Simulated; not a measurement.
Entries from a set of simulations; values are calculated unless marked as measured.

TaIn: relaxing a made-up structure. It takes space group R-3m (No. 166, trigonal). The conventional cell has a = 3.043 Å, b = 3.043 Å, c = 14.768 Å, α = 90.00°, β = 90.00°, γ = 120.00°. Ta has 6 In at 3.02 Å and 6 Ta at 3.04 Å nearest. In has 6 Ta at 3.02 Å and 6 In at 3.04 Å nearest. Farther neighbours are not listed. The calculation used DFT, r2SCAN, plane-wave PAW, files of the set soft_1, scalar-relativistic, no spin, cell and ions relaxed at zero pressure; PAW set soft_1, with cutoff 500 eV, 8×8×8 k-mesh, Fermi-Dirac occupations, smearing width 0.05 eV, PAW set soft 1. The space group, relaxed is R-3m and the conventional cell is a = 3.043, b = 3.043, c = 14.768 Å; α = 90.0°, β = 90.0°, γ = 120.0°. The volume per atom is 19.74 Å³ (guess 22.65). It took 1 run, 63 s in all on 4 threads of Arm Neoverse N1, shared host (the runs of this entry). TaIn relaxes to R-3m with a = 3.043, b = 3.043 and c = 14.768 Å. The guessed volume was 15 % too large. Spin-orbit coupling is left out, which can matter for elements this heavy. The runs have no spin, and magnetism wasn't tested.

[Hosts, paths, dates, database ids (printed as entryN), source tags and the programs' standing remarks are cut or masked in the printed files.]
